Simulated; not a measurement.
# Minibands of ZrSe2/MgBr2 superlattices, part 4 of 5

Aim: gap, minibands and decay constants of ZrSe2/MgBr2 superlattices of several periods. The crystals are ZrSe2 1T layers and MgBr2 1T layers, on a common net of side 3.83 Å (+1.3 % and +0.0 % against typed lattice constants near PBE's). Layer spacings come from each crystal relaxed along the normal on that net, and the joins take the mean spacing. The stacks are then relaxed. The first steps treat the bulk crystals alone.

PBE+D3(BJ) DFT, plane waves, PAW files (the session's first sound run).

So far. Step 8 (Minibands and complex bands along the stacking, atomic …): At the listed wavevectors the last open channel is at -0.05 eV and the next at +1.80 eV on the grid, wider than the gap, since narrow bands can fall between grid energies. At +0.25 eV, the grid energy nearest the filling level (the middle of the gap on the SCF mesh), the slowest state at the listed wavevectors decays with κ = 0.117 Å⁻¹, its amplitude falling by e over 8.6 Å.

## 10. Band edges of the superlattice, atomic layers of each crystal 3×9

This step: PBE DFT, plane waves, PAW files.

Another period, with its own band edges.

Contents of input.yaml:

```yaml
crystal:
  lattice:
    - [3.83, 0.0, 0.0]
    - [-1.915, 3.3168772965, 0.0]
    - [0.0, 0.0, 24.7686565421]
  atoms:
    - { symbol: Se, position: [0.3333333333, 0.6666666667, 2.68243e-05] }
    - { symbol: Zr, position: [0.0, 0.0, 0.0627733449] }
    - { symbol: Se, position: [0.6666666667, 0.3333333333, 0.1255198654] }
    - { symbol: Br, position: [0.3333333333, 0.6666666667, 0.2499437466] }
    - { symbol: Mg, position: [0.0, 0.0, 0.310661927] }
    - { symbol: Br, position: [0.6666666667, 0.3333333333, 0.3714706077] }
    - { symbol: Br, position: [0.3333333333, 0.6666666667, 0.5019524435] }
    - { symbol: Mg, position: [0.0, 0.0, 0.5627733449] }
    - { symbol: Br, position: [0.6666666667, 0.3333333333, 0.6235942462] }
    - { symbol: Br, position: [0.3333333333, 0.6666666667, 0.7540760821] }
    - { symbol: Mg, position: [0.0, 0.0, 0.8148847627] }
    - { symbol: Br, position: [0.6666666667, 0.3333333333, 0.8756029431] }
kpoints:
  mp_grid: { grid: [8, 8, 2] }
  band_path: { path: [VBM, CBM], npoints: 24 }
scf:
  occupations: { method: fixed }
  max_iter: 120
hamiltonian:
  xc: pbe
output:
  eigenvalues: true
  write_potential: true
  write_density: true
  volumetric_format: npy
```

Run with:

```bash
$ dft run input.yaml --threads 4 --pin off --max-ram 8192MiB --backend cpu --events-out ev --progress --plain --runs-dir out
```

Numbers of over 12 decimals in the logs are rounded to 6 here.

Output:

```text
[...]
Crystal: 12 atoms, lattice volume = 314.652 Å³
Basis set: ecut = 420 eV, 6143 PW (Γ)
Bands: 70, of which v1, the nominal top of the filled ones, is band 58 counted from 1 (57 counted from 0)
Symmetry: 12 space group operations
[...]
k-points: 20 of 128
[...]
SCF iter   1: F=—  HF=-37609.932613 eV  |F-HF|=—  |Δ(HF+E_count)|=         —  Δρ=8.26e-4  dr2=2.09e-2  ethr=1.77e-3  ⟨swp⟩=4.9  Hψ=4946  notcnv=0  defer=193
[...]
SCF iter   8: F=-37609.928989 eV  HF=-37609.928989 eV  |F-HF|=1.48e-8  |Δ(HF+E_count)|=   1.09e-7  Δρ=1.85e-6  dr2=3.13e-8  ethr=8.62e-11  ⟨swp⟩=14.2  Hψ=7231  notcnv=0
SCF 1 converged in 8 iterations: F = -37609.928989 eV  dr2 = 3.13e-8
[...]
SCF converged after 8 iterations
Free energy (F): -37609.928989 eV
[...]
Internal energy: -37609.928989 eV  (E = F + TS)
E sigma→0 (E₀):  -37609.928989 eV
Fermi energy:    5.390784 eV
[...]
--- Band table (eV; the first three rows and the last of 20) ---
  k-point 0: bands = [... 54 lower, 3.6833, 4.7913, 5.3908, 5.3908, 6.5712, 6.5712, 7.2710, 8.3794, ... 8 higher]
  k-point 1: bands = [... 54 lower, 3.7239, 4.7687, 5.3908, 5.3908, 6.5712, 6.5712, 7.2754, 8.4215, ... 8 higher]
  k-point 2: bands = [... 54 lower, 3.6892, 4.3870, 4.9508, 4.9712, 6.6312, 7.0652, 7.6085, 8.9927, ... 8 higher]
  k-point 19: bands = [... 54 lower, 3.2828, 3.3336, 3.4759, 3.8063, 7.1069, 7.8976, 7.9708, 9.5284, ... 8 higher]
```

Wall time 42 s (4 threads of Arm Neoverse V2, shared host); peak memory 0.95 GiB; 2.8 min of CPU time.

This step gave:

```yaml
free_energy: -37609.9290 eV
gap_on_the_k_mesh: 0.6444 eV
gap_on_path: 0.6444 eV, by band count; negative where bands overlap
edge_places_on_path: 0, 0.9473 1/A along the path
```

Electronic bands along the path, in eV, zero at the Fermi level (highest filled level under fixed occupations); v1 is the highest filled band, c1 the lowest empty one:

```
  point     v4     v3     v2     v1    c1    c2    c3    c4
    VBM  -1.67  -0.62   0.00   0.00  1.18  1.18  1.88  3.03
halfway  -1.88  -1.78  -0.92  -0.57  0.99  2.25  2.63  3.81
    CBM  -2.14  -2.09  -1.27  -1.04  0.64  2.59  2.90  3.71
```

The searched edges give 0.644 eV, as on the mesh.

Between step 7 and this run (ZrSe2 (3) / MgBr2 (9) and atomic layers of each crystal 3×9) the value for the gap on the k-mesh moves from 0.457 eV to 0.644 eV.

## 11. Minibands and complex bands along the stacking, atomic layers of each crystal 3×9

This step: PBE DFT, plane waves, PAW files; complex bands by layer matching along the plane's normal.

The whole cell is now the period, so open channels are minibands and Im kz is the decay through the stack.

Edit input.yaml of step 10 so:

```diff
@@ -20,3 +20,2 @@
   mp_grid: { grid: [8, 8, 2] }
-  band_path: { path: [VBM, CBM], npoints: 24 }
 scf:
@@ -28,4 +27,6 @@
   eigenvalues: true
-  write_potential: true
-  write_density: true
-  volumetric_format: npy
+  transmission:
+    leads: [[0, 0]]
+    kpoints: [[0.0, 0.0], [0.0, -0.5]]
+    e_range: [-1.5, 2.14]
+    de: 0.05
```

Output:

```text
[...]
Crystal: 12 atoms, lattice volume = 314.652 Å³
Basis set: ecut = 420 eV, 6143 PW (Γ)
Bands: 70, of which v1, the nominal top of the filled ones, is band 58 counted from 1 (57 counted from 0)
Symmetry: 12 space group operations
[...]
k-points: 20 of 128
[...]
SCF iter   1: F=—  HF=-37609.932613 eV  |F-HF|=—  |Δ(HF+E_count)|=         —  Δρ=8.26e-4  dr2=2.09e-2  ethr=1.77e-3  ⟨swp⟩=4.9  Hψ=4946  notcnv=0  defer=193
[...]
SCF iter   8: F=-37609.928989 eV  HF=-37609.928989 eV  |F-HF|=1.48e-8  |Δ(HF+E_count)|=   1.09e-7  Δρ=1.85e-6  dr2=3.13e-8  ethr=8.62e-11  ⟨swp⟩=14.2  Hψ=7231  notcnv=0
SCF 1 converged in 8 iterations: F = -37609.928989 eV  dr2 = 3.13e-8
[...]
transmission: 41 of 82 steps passed
transmission: 82 of 82 steps passed
SCF converged after 8 iterations
Free energy (F): -37609.928989 eV
[...]
Internal energy: -37609.928989 eV  (E = F + TS)
E sigma→0 (E₀):  -37609.928989 eV
Fermi energy:    5.390784 eV
[...]
--- Band table (eV; the first three rows and the last of 20) ---
  k-point 0: bands = [... 54 lower, 3.6833, 4.7913, 5.3908, 5.3908, 6.5712, 6.5712, 7.2710, 8.3794, ... 8 higher]
  k-point 1: bands = [... 54 lower, 3.7239, 4.7687, 5.3908, 5.3908, 6.5712, 6.5712, 7.2754, 8.4215, ... 8 higher]
  k-point 2: bands = [... 54 lower, 3.6892, 4.3870, 4.9508, 4.9712, 6.6312, 7.0652, 7.6085, 8.9927, ... 8 higher]
  k-point 19: bands = [... 54 lower, 3.2828, 3.3336, 3.4759, 3.8063, 7.1069, 7.8976, 7.9708, 9.5284, ... 8 higher]
--- Transmission ---
  basis      : 109 plane waves across, 41 finite elements along
  points     : 2, as listed
[...]
channels       : 0.000000e0 a spin
[...]
slowest decay  : 0.2341 /Å at (0.0000, 0.0000)
```

The job ended after 21 s (4 threads; peak memory 0.94 GiB).

This step gave:

- decay constant at the filling level, zone centre: 0.2341 Å⁻¹
- decay constant at the filling level, slowest listed point: 0.2341 Å⁻¹

Lower lead, k parallel (0, 0); values up to 0.7276 1/Å, a degenerate pair printed once or twice; energies at which all values exceed this have no row. Im kz of the slowest decaying states against energy, zero at the highest filled level on the SCF mesh:

```
energy (eV)  decay 1 (Å⁻¹)  decay 2 (Å⁻¹)
      -1.50         0.0906          0.473
      -1.40          0.110          0.533
      -1.30          0.123          0.579
      -1.20          0.132          0.616
      -1.10          0.137          0.646
      -1.00          0.139          0.673
      -0.90          0.137          0.696
      -0.80          0.128          0.716
      -0.70          0.105              -
      -0.60              -              -
      -0.55         0.0993              -
      -0.45          0.144              -
      -0.35          0.168              -
      -0.25          0.185              -
      -0.15          0.199              -
      -0.05          0.209              -
       0.00          0.214          0.546
       0.05          0.218              -
       0.15          0.225              -
       0.25          0.232              -
       0.35          0.236              -
       0.45          0.240              -
       0.55          0.244              -
       0.65          0.246              -
       0.75          0.247              -
       0.85          0.248              -
       0.95          0.248              -
       1.05          0.246              -
       1.15          0.244              -
       1.20          0.243              -
       1.30          0.239              -
       1.40          0.234              -
       1.50          0.227              -
       1.60          0.217              -
       1.70          0.201              -
       1.80          0.172              -
       1.90          0.112              -
       2.00          0.194              -
       2.10          0.226              -
```

Lower lead, k parallel (0, -0.5); values up to 0.7276 1/Å, a degenerate pair printed once or twice; energies at which all values exceed this have no row. The Im kz of the slowest decaying states by energy, zero at the highest filled level on the SCF mesh:

```
energy (eV)  decay 1 (Å⁻¹)  decay 2 (Å⁻¹)  decay 3 (Å⁻¹)  decay 4 (Å⁻¹)
     -1.400          0.222          0.416          0.432              -
     -1.200          0.218          0.421          0.454              -
     -1.000          0.284          0.392          0.470              -
     -0.800          0.316          0.483          0.489              -
     -0.600          0.337          0.494          0.531              -
     -0.400          0.352          0.502          0.561              -
     -0.200          0.362          0.509          0.583              -
      0.000          0.367          0.515          0.601              -
      0.200          0.366          0.520          0.615              -
      0.400          0.355          0.527          0.625              -
      0.600          0.300          0.540          0.634              -
      0.800          0.366          0.588          0.640          0.663
      1.000          0.423          0.514          0.644          0.691
      1.200          0.458          0.647          0.705              -
      1.400          0.450          0.648          0.704              -
      1.600          0.443          0.647          0.697              -
      1.800          0.435          0.645          0.686              -
      2.000          0.425          0.642          0.674              -
```

At +0.30 eV, the grid energy nearest the filling level (the middle of the gap on the SCF mesh), the slowest state at the listed wavevectors decays with κ = 0.234 Å⁻¹, its amplitude falling by e over 4.3 Å.

## 12. Relaxing the interfaces, stack ZrSe2 3 / MgBr2 6, atomic layers of each crystal 3×6

This step: PBE+D3(BJ) DFT, plane waves, PAW files.

System of this step: ZrSe2 (3) / MgBr2 (6). The cell holds 9 atoms: 2 Se, 1 Zr, 4 Br and 2 Mg. Its edges and angles: a = 3.830 Å, b = 3.830 Å, c = 18.505 Å, α = 90.0°, β = 90.0°, γ = 120.0°. Regions: 0: ZrSe2, 3 atoms (2 Se and 1 Zr); 1: MgBr2, 6 atoms (4 Br and 2 Mg). The structure's axis is c.

The stack is relaxed at a fixed cell, since the spacings at the joins were only estimated. The total length stays as laid.

Contents of input.yaml:

```yaml
crystal:
  lattice:
    - [3.83, 0.0, 0.0]
    - [-1.915, 3.3168772965, 0.0]
    - [0.0, 0.0, 18.5049481428]
  atoms:
    - { symbol: Se, position: [0.3333333333, 0.6666666667, 0.0] }
    - { symbol: Zr, position: [0.0, 0.0, 0.0840213875] }
    - { symbol: Se, position: [0.6666666667, 0.3333333333, 0.168042775] }
    - { symbol: Br, position: [0.3333333333, 0.6666666667, 0.3333194163] }
    - { symbol: Mg, position: [0.0, 0.0, 0.4147772386] }
    - { symbol: Br, position: [0.6666666667, 0.3333333333, 0.4962350608] }
    - { symbol: Br, position: [0.3333333333, 0.6666666667, 0.6718077142] }
    - { symbol: Mg, position: [0.0, 0.0, 0.7532655364] }
    - { symbol: Br, position: [0.6666666667, 0.3333333333, 0.8347233587] }
kpoints:
  mp_grid: { grid: [8, 8, 2] }
scf:
  occupations: { method: fixed }
  max_iter: 120
hamiltonian:
  xc: pbe
  dispersion: d3bj
output:
  eigenvalues: false
  forces: true
relax:
  f_tol: 0.02
  max_steps: 40
```

Output:

```text
[...]
Crystal: 9 atoms, lattice volume = 235.080 Å³
Basis set: ecut = 420 eV, 4621 PW (Γ), exchange–correlation on 54×54×250 points (8 copies of the dense FFT grid, shifted against one another)
Bands: 56, of which v1, the nominal top of the filled ones, is band 46 counted from 1 (45 counted from 0)
Symmetry: 12 space group operations
[...]
k-points: 20 of 128
[...]
- { symbol: Zr, position: [0, 0, 0.0840213875] }
    - { symbol: Se, position: [0.666667, 0.333333, 0.167980] }
    - { symbol: Br, position: [0.333333, 0.666667, 0.334244] }
    - { symbol: Mg, position: [-2.426653759227719e-19, 0, 0.415456] }
    - { symbol: Br, position: [0.666667, 0.333333, 0.496796] }
    - { symbol: Br, position: [0.333333, 0.666667, 0.671247] }
    - { symbol: Mg, position: [2.42665375922772e-19, 0, 0.752587] }
    - { symbol: Br, position: [0.666667, 0.333333, 0.833798] }
[...]
[key lines of the parts left out:]
SCF converged after 7 iterations
Free energy (F): -30117.987243 eV
Fermi energy:    5.760798 eV
```

It took 8.5 s on 4 threads; peak memory 0.75 GiB; 32 s of CPU time.

Relaxation path:

```
step  energy less that of the first step (eV)  largest force component (eV/Å)
   1                                   0.0000                          0.0284
   2                                   0.0018                          0.0599
   3                                  -0.0003                          0.0059
```

Relaxation step 2 was tried and not accepted.

Forces are held to the 12 operations that the run works with; a distortion that breaks them can't arise in this run.

The atoms that moved most (Å):

```
atom     dx     dy      dz  length
 Br4  0.000  0.000   0.017   0.017
 Br9  0.000  0.000  -0.017   0.017
 Mg5  0.000  0.000   0.013   0.013
 Mg8  0.000  0.000  -0.013   0.013
 Br6  0.000  0.000   0.010   0.010
 Br7  0.000  0.000  -0.010   0.010
```

The largest force component on a free atom ends at 0.0059 eV/Å.

## 13. Band edges of the superlattice, atomic layers of each crystal 3×6

This step: PBE DFT, plane waves, PAW files.

Another period, with its own band edges.

Contents of input.yaml:

```yaml
crystal:
  lattice:
    - [3.83, 0.0, 0.0]
    - [-1.915, 3.3168772965, 0.0]
    - [0.0, 0.0, 18.5049481428]
  atoms:
    - { symbol: Se, position: [0.3333333333, 0.6666666667, 6.27404e-05] }
    - { symbol: Zr, position: [0.0, 0.0, 0.0840213875] }
    - { symbol: Se, position: [0.6666666667, 0.3333333333, 0.1679800346] }
    - { symbol: Br, position: [0.3333333333, 0.6666666667, 0.3342444419] }
    - { symbol: Mg, position: [0.0, 0.0, 0.4154558166] }
    - { symbol: Br, position: [0.6666666667, 0.3333333333, 0.4967955084] }
    - { symbol: Br, position: [0.3333333333, 0.6666666667, 0.6712472666] }
    - { symbol: Mg, position: [0.0, 0.0, 0.7525869584] }
    - { symbol: Br, position: [0.6666666667, 0.3333333333, 0.8337983331] }
kpoints:
  mp_grid: { grid: [8, 8, 2] }
  band_path: { path: [VBM, CBM], npoints: 24 }
scf:
  occupations: { method: fixed }
  max_iter: 120
hamiltonian:
  xc: pbe
output:
  eigenvalues: true
  write_potential: true
  write_density: true
  volumetric_format: npy
```

Output:

```text
[...]
Crystal: 9 atoms, lattice volume = 235.080 Å³
Basis set: ecut = 420 eV, 4621 PW (Γ)
Bands: 56, of which v1, the nominal top of the filled ones, is band 46 counted from 1 (45 counted from 0)
Symmetry: 12 space group operations
[...]
k-points: 20 of 128
[...]
--- Band table (eV; the first three rows and the last of 20) ---
  k-point 0: bands = [... 42 lower, 4.0379, 5.2012, 5.7607, 5.7607, 6.9417, 6.9417, 7.6357, 8.8690, ... 6 higher]
  k-point 1: bands = [... 42 lower, 4.0396, 5.1021, 5.7608, 5.7608, 6.9418, 6.9418, 7.6553, 8.9655, ... 6 higher]
  k-point 2: bands = [... 42 lower, 3.9965, 4.7540, 5.3207, 5.3553, 7.0021, 7.4359, 7.9758, 9.4426, ... 6 higher]
  k-point 19: bands = [... 42 lower, 3.5433, 3.7224, 3.8453, 4.1865, 7.4772, 8.2684, 8.3420, 9.8925, ... 6 higher]
[key lines of the parts left out:]
SCF converged after 8 iterations
Free energy (F): -30115.282790 eV
Fermi energy:    5.760755 eV
```

Elapsed: 24 s, on 4 threads; peak memory 0.72 GiB.

The searched edges give 0.645 eV, as on the mesh.

Between step 7 and this run (9 atoms and atomic layers of each crystal 3×6) the value for the gap on the k-mesh moves from 0.457 eV to 0.645 eV.

## 14. Minibands and complex bands along the stacking, atomic layers of each crystal 3×6

This step: PBE DFT, plane waves, PAW files; complex bands by layer matching along the plane's normal.

The whole cell is now the period, so open channels are minibands and Im kz is the decay through the stack.

Edit input.yaml of step 13 so:

```diff
@@ -17,3 +17,2 @@
   mp_grid: { grid: [8, 8, 2] }
-  band_path: { path: [VBM, CBM], npoints: 24 }
 scf:
@@ -25,4 +24,6 @@
   eigenvalues: true
-  write_potential: true
-  write_density: true
-  volumetric_format: npy
+  transmission:
+    leads: [[0, 0]]
+    kpoints: [[0.0, 0.0], [0.0, -0.5]]
+    e_range: [-1.5, 2.15]
+    de: 0.05
```

Output:

```text
[...]
Crystal: 9 atoms, lattice volume = 235.080 Å³
Basis set: ecut = 420 eV, 4621 PW (Γ)
Bands: 56, of which v1, the nominal top of the filled ones, is band 46 counted from 1 (45 counted from 0)
Symmetry: 12 space group operations
[...]
k-points: 20 of 128
[...]
k-point 2: bands = [... 42 lower, 3.9965, 4.7540, 5.3207, 5.3553, 7.0021, 7.4359, 7.9758, 9.4426, ... 6 higher]
  k-point 19: bands = [... 42 lower, 3.5433, 3.7224, 3.8453, 4.1865, 7.4772, 8.2684, 8.3420, 9.8925, ... 6 higher]
--- Transmission ---
  basis      : 109 plane waves across, 30 finite elements along
  points     : 2, as listed
[...]
channels       : 0.000000e0 a spin
[...]
slowest decay  : 0.2177 /Å at (0.0000, 0.0000)
[key lines of the parts left out:]
SCF converged after 8 iterations
Free energy (F): -30115.282790 eV
Fermi energy:    5.760755 eV
```

Run time: 15 s. Hardware: 4 threads; peak memory 0.73 GiB; 48 s of CPU time.

Lower lead, k parallel (0, 0); values up to 0.9739 1/Å, a degenerate pair printed once or twice; energies at which all values exceed this have no row. Table of Im kz of the slowest decaying states by energy, zero at the highest filled level on the SCF mesh:

```
energy (eV)  decay 1 (Å⁻¹)  decay 2 (Å⁻¹)  decay 3 (Å⁻¹)  decay 4 (Å⁻¹)
    -1.5000         0.0999          0.480              -              -
    -1.2500          0.122          0.588              -              -
    -1.0000          0.122          0.652              -              -
    -0.7500         0.0844          0.692              -              -
    -0.5000         0.0819          0.718              -              -
    -0.2500          0.159          0.724              -              -
     0.0000          0.193          0.359              -              -
     0.2500          0.214          0.831          0.931              -
     0.5000          0.228          0.870          0.901              -
     0.7500          0.234          0.855          0.896              -
     1.0000          0.235          0.849          0.851          0.959
     1.2500          0.230          0.810          0.828          0.916
     1.5000          0.214          0.853          0.870              -
     1.7500          0.170          0.818          0.859              -
     2.0000          0.181          0.753          0.857              -
```

At +0.30 eV, the grid energy nearest the filling level (the middle of the gap on the SCF mesh), the slowest state at the listed wavevectors decays with κ = 0.218 Å⁻¹, its amplitude falling by e over 4.6 Å.

[end of part 4 of 5]

[Logs are printed without paths, hosts, clocks, repeated set-up lines and the standing remarks that a program may print on its own settings, such as how far it seeks lower states.]

[Hosts, paths, dates, database ids (printed as entryN), source tags and the programs' standing remarks are cut or masked in the printed files.]
